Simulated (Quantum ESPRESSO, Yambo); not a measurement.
# Excitons of BP (honeycomb monolayer): kernels and approximations, part 4 of 4

Aim: the absorption spectrum of BP (honeycomb monolayer) with electron-hole interaction, and what each part of the kernel does.

Quantum ESPRESSO 7.5 and Yambo 5.3.0; PBE and many-body steps on it, plane waves. Known limits of the many-body steps: not at the basis limit; bindings not settled in the k mesh.

So far. Step 15 (k mesh (12×12×1)): The lowest state lies at 1.213 eV, 0.721 eV under the direct gap. Step 16 (Empty states on the mesh, 12×12×1 mesh, 18 bands): On this mesh the gap is 0.899 eV.

### Step 18. k mesh (12×12×1)

This step: Bethe-Salpeter equation on PBE with a scissors shift, plane waves, norm-conserving pseudopotentials.

Input file bse11.in:

```
optics
bss
bse
em1s
dipoles
rim_cut
rim_w
RandQpts= 3000000
RandGvec= 100 RL
CUTGeo= "slab z"
RandGvecW= 9 RL
Chimod= "HARTREE"
BSKmod= "SEX"
BSEmod= "resonant"
BSSmod= "h"
BSENGexx= 30 Ry
BSENGBlk= 4 Ry
% BSEQptR
 1 | 1 |
%
% BSEBands
 3 | 7 |
%
% BEnRange
 0 | 5 | eV
%
% BDmRange
 0.1 | 0.1 | eV
%
BEnSteps= 101
% BLongDir
 1 | 0 | 0 |
%
% BndsRnXs
 1 | 18 |
%
NGsBlkXs= 4 Ry
% LongDrXs
 1 | 1 | 0 |
%
% KfnQP_E
 1.036 | 1.0 | 1.0 |
%
BSHayTrs= -0.02
```

Run with:

```sh
$ OMP_NUM_THREADS=1 mpirun -n 4 yambo -F bse11.in -J bse11 -C bse11 > bse11.log
```

The log of the run:

```text
 Yambo, version 5.3.0

 [02] CORE Variables Setup
 =========================

  [... cell, symmetries and grids as in the set-up ...]

  [02.05] Energies & Occupations
  ==============================

  [X] === General ===
  [X] Electronic Temperature                        :  0.000000  0.000000 [eV K]
  [X] Bosonic    Temperature                        :  0.000000  0.000000 [eV K]
  [X] Finite Temperature mode                       : no
  [X] El. density                                   :  0.63917E+23 [cm-3]
[...]
[09.01.05.04] Screened interaction header I/O
    =============================================

    [09.01.05.05] Main kernel loop
    ==============================

    [09.01.05.06] Wave-Function Phases
    ==================================

    [BSE] WF phases found       :  87.36842 [o/o]

   [09.01.06] BSE solver(s) @q1
   ============================

   [09.01.07] Haydock Solver in the optics basis @q1 using the hermitian scheme
   ============================================================================

   Accuracy (requested)      : -0.020000 [o/o]
   Accuracy (reached)        :  0.010775 [o/o]
   Iterations                :   32

 [12] Game Over & Game summary
```

Numbers from this step:

```yaml
transitions_in_the_window: 864
direct_gap_of_the_transition_levels: 1.935 eV
```

Sheet polarisability (bohr); field along x; broadening 0.1 eV; transition window only. Limits: finite bands, cutoff and mesh; exciton not shown settled in the k mesh. The Im polarisability of the sheet by photon energy; read off at these points:

```
photon energy (eV)    BSE  no electron-hole interaction
              0.00  0.281                         0.111
              0.15  0.348                         0.125
              0.25  0.409                         0.137
              0.40  0.540                         0.157
              0.55  0.759                         0.184
              0.70   1.17                         0.220
              0.80   1.69                         0.251
              0.95   3.61                         0.313
              1.10   11.9                         0.406
              1.20   26.4                         0.499
              1.35   9.89                         0.724
              1.50   3.82                          1.19
              1.60   2.98                          1.84
              1.75   3.46                          4.75
              1.90   7.72                          18.0
              2.05   22.8                          8.93
              2.15   16.0                          4.05
              2.30   9.22                          2.16
              2.40   12.2                          1.93
              2.45   12.0                          1.98
              2.55   6.53                          2.44
              2.70   6.58                          5.15
              2.80   10.1                          11.8
              2.85   8.09                          17.4
              2.95   4.49                          14.6
              3.10   4.34                          14.0
              3.25   1.72                          7.85
              3.40   1.19                          4.46
              3.50   1.51                          6.27
              3.65   1.59                          7.26
              3.80  0.802                          13.6
              3.90  0.834                          7.70
              4.05   1.15                          2.93
              4.20  0.531                          3.18
              4.30  0.413                          4.93
              4.45  0.358                          2.38
              4.60  0.367                          2.25
              4.75  0.424                          2.74
              4.85  0.564                          1.44
              5.00  0.911                         0.676
```

The window of bands is narrower than in the first exciton run, so this row is not like for like with it.

### Step 19. The runs together

```
                                   run     mesh  transitions  broadening (eV)  direct gap (eV)  lowest state (eV)  binding (eV)  tallest peak (eV)  height
                              excitons    9×9×1          729              0.1            1.935              1.123         0.812               1.10    38.8
                      levels from G0W0    9×9×1          486              0.1            1.934              1.123         0.812               1.10    38.7
            triplet (no exchange term)    9×9×1          486              0.1            1.935              1.104         0.831                  -       -
                   beyond Tamm-Dancoff    9×9×1          486              0.1            1.935              1.122         0.813               1.10    37.6
                 finite momentum (q 2)    9×9×1          486              0.1                -              1.768             -               4.30    5.28
                 finite momentum (q 3)    9×9×1          486              0.1                -              2.371             -               4.85    2.09
RPA with local fields (no direct term)    9×9×1          729              0.1            1.935                  -             -               1.95    34.2
                      k mesh (12×12×1)  12×12×1          864              0.1            1.935              1.213         0.721               1.20    26.4
                      k mesh (12×12×1)  12×12×1          864              0.1            1.935                  -             -               1.20    26.4
```

### Step 20. Summary of results

```yaml
excitons: lowest state 1.123 eV (not settled in the k mesh)
levels_from_g0w0: lowest state 1.123 eV (not settled in the k mesh)
triplet_no_exchange_term: lowest state 1.104 eV (not settled in the k mesh)
beyond_tamm_dancoff: lowest state 1.122 eV (not settled in the k mesh)
finite_momentum_q_2: lowest state 1.768 eV (not settled in the k mesh)
finite_momentum_q_3: lowest state 2.371 eV (not settled in the k mesh)
rpa_with_local_fields_no_direct_term: tallest peak 1.9 eV
k_mesh_12x12x1: lowest state 1.213 eV (not settled in the k mesh)
k_mesh_12x12x1: tallest peak 1.2 eV
```

In words: On the 9×9×1 mesh the lowest exciton lies at 1.123 eV, 0.812 eV below the direct gap. Levels from G0W0, against «excitons (9×9×1)»: the lowest state stays within 0.01 eV (keys changed: BSEBands, BEnRange, KfnQP_E, BEnSteps and the band window). Triplet (no exchange term), against «excitons (9×9×1)»: the lowest state moves by −0.019 eV (keys changed: BSEBands, BSENGexx, BEnRange, BEnSteps and the band window). Triplets are dark. Beyond Tamm-Dancoff, against «excitons (9×9×1)»: the lowest state stays within 0.01 eV (keys changed: BSEBands, BSEmod, BEnRange, BEnSteps and the band window). Finite momentum (q 2), against «excitons (9×9×1)»: the lowest state moves by +0.645 eV (keys changed: BSEBands, BSEQptR, BEnRange, BEnSteps and the band window). Finite momentum (q 3), against «excitons (9×9×1)»: the lowest state moves by +1.248 eV (keys changed: BSEBands, BSEQptR, BEnRange, BEnSteps and the band window). RPA with local fields (no direct term), against «excitons (9×9×1)»: the tallest peak goes from 1.10 eV to 1.95 eV (keys changed: BSKmod, BSSmod and BSHayTrs). k mesh (12×12×1), against «excitons (9×9×1)»: the lowest state moves by +0.091 eV (keys changed: BndsRnXs, NGsBlkXs, BSEBands, BSENGBlk, BEnRange, BEnSteps, the mesh and the band window). k mesh (12×12×1), against «k mesh (12×12×1)»: the tallest peak stays (keys changed: BSSmod, BEnRange, BSHayTrs and BEnSteps). A rigid shift treats all transitions alike. In the G0W0 table the openings from the upper filled bands to the empty bands at the same k run from +0.37 to +1.61 eV (median +1.19), where the shift is +1.04 eV, so peaks stand off by such differences. Lines within a few meV of each other can be one level split by numerical noise, or distinct levels. Screening is static and electronic alone, and only transitions inside the band window count.

[Paths, hosts, dates, memory and timing lines, banners, echoed tables and standing remarks are left out of the program output.]

[Logs are printed without paths, hosts, clocks, repeated set-up lines and the standing remarks that a program may print on its own settings, such as how far it seeks lower states.]

[Runs of the session that timed out or met a known fault of the program may be left out.]

[Hosts, paths, dates, database ids (printed as entryN), source tags and the programs' standing remarks are cut or masked in the printed files.]
